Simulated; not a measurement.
```
! title: Lattice dynamics of SrO(001) slab, 2 layers
! method: DFT PBEsol, scalar-relativistic, plane waves, PAW
! program: unnamed code
! settings of one run: cutoff 420 eV, 8×8×1 k-mesh, 4×4×1 q-mesh, fixed occupations
! cost: 5 runs, 4 min in all on 8 threads of Arm Neoverse V1, shared host (the runs of this entry)
! notes: Values taken over the cell’s volume include its vacuum. The program’s warnings: phonon interpolation lacks quadrupole term and symmetry narrowed by fft grid. In a sheet or slab the interpolated bending branch near Γ is rough, since the rotational sum rule isn’t imposed. The starting cell was built on a prototype and not taken from a measurement. These are harmonic frequencies at zero temperature: anharmonic shifts, linewidths and thermal expansion are left out.
! space group after relaxation (within 0.01 Å): P4/nmm
! area per atom: 3.12 Å²
! gap on the k-mesh: 2.16 eV
! highest optical mode at the zone centre (no LO-TO term): 413 cm⁻¹
! lowest optical zone-centre mode: 108 cm⁻¹
! largest Born charge (third of the trace): -1.85 e
! lowest mode on the q mesh (acoustic modes at Γ apart): 50.4 cm⁻¹
! highest frequency on the path or at a solved wavevector: 451 cm⁻¹
! zero-point energy per atom: 42.0 meV
! heat capacity at 300 K: 22.3 J/(mol atoms K)
! vibrational entropy at 300 K: 28.0 J/(mol atoms K)
! imaginary modes on the 4×4×1 q mesh: none
CELL_PARAMETERS angstrom
2.49972 2.49972 0.00000
-2.49972 2.49972 0.00000
0.00000 0.00000 28.95997
ATOMIC_POSITIONS crystal
O 0.50000 0.50000 0.22883
O 0.00000 0.00000 0.30916
Sr 0.00000 0.00000 0.22505
Sr 0.50000 0.50000 0.31294
```

[Logs are printed without paths, hosts, clocks, repeated set-up lines and the standing remarks that a program may print on its own settings, such as how far it seeks lower states.]

[Hosts, paths, dates, database ids (printed as entryN), source tags and the programs' standing remarks are cut or masked in the printed files.]
